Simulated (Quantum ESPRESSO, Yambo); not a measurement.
As (buckled honeycomb monolayer), treated twice.

The cell holds 2 atoms: 2 As. Its edges and angles: a = 3.611 Å, b = 3.611 Å, c = 14.000 Å, α = 90.0°, β = 90.0°, γ = 120.0°. Vacuum lies along c.

```
As
1.0
     3.61139    0.00000    0.00000
    -1.80570    3.12756    0.00000
     0.00000    0.00000   14.00000
As
2
Direct
  0.33333 0.66667 0.45035
  0.66667 0.33333 0.54965
```

The structure was relaxed with PBE. The runs that relaxed it are not among those shown.

The first (Yambo, G0W0 on PBE, norm-conserving files, 6×6×1 mesh, 100 bands, screening to 129.3 eV, Godby-Needs plasmon pole) moved the gap on the mesh from 1.64 eV to 2.84 eV.

Question: What gap does the second give (Yambo, G0W0 on PBE with spin-orbit coupling, norm-conserving files, 6×6×1 mesh, 90 bands, screening to 74.8 eV, Godby-Needs plasmon pole)?

2.68 eV, that is −0.16 eV from the first. Spin-orbit coupling splits the edge states.

In the G0W0 run levels were corrected at 2 k points alone, so a gap called «on the mesh» is the least over those, and an edge elsewhere would be missed.

The norm-conserving file of at least one element keeps a d shell over frozen s and p shells of the same row. Exchange with those shells is missing from the self-energy, an error of 0.3 to 0.9 eV in cases checked, whose sign depends on which edge lies on those atoms.

Measured cost of this study's runs, whether or not they are used above (As, 2 atoms, cutoff 76 Ry), all on 4 MPI ranks of Arm Neoverse V1, shared host:

| program | run | level | k-mesh | bands | wall time |
| --- | --- | --- | --- | --- | --- |
| Quantum ESPRESSO's pw.x | SCF | PBE | 12×12×1 | – | 21 s |
| Quantum ESPRESSO's pw.x | states at fixed density | PBE | 6×6×1 | 100 | 23 s |
| Quantum ESPRESSO's pw.x | SCF | PBE, spin-orbit | 12×12×1 | – | 1.7 min |
| Quantum ESPRESSO's pw.x | states at fixed density | PBE, spin-orbit | 6×6×1 | 200 | 2.4 min |

Each time is that of one step. Some steps read the files of earlier runs, which need not all be listed here.

[Paths, hosts, dates, memory and timing lines, banners, echoed tables and standing remarks are left out of the program output.]

[Logs are printed without paths, hosts, clocks, repeated set-up lines and the standing remarks that a program may print on its own settings, such as how far it seeks lower states.]

[Runs of the session that timed out or met a known fault of the program may be left out.]

[Hosts, paths, dates, database ids (printed as entryN), source tags and the programs' standing remarks are cut or masked in the printed files.]

[This study's Quantum ESPRESSO runs used version 7.5.]
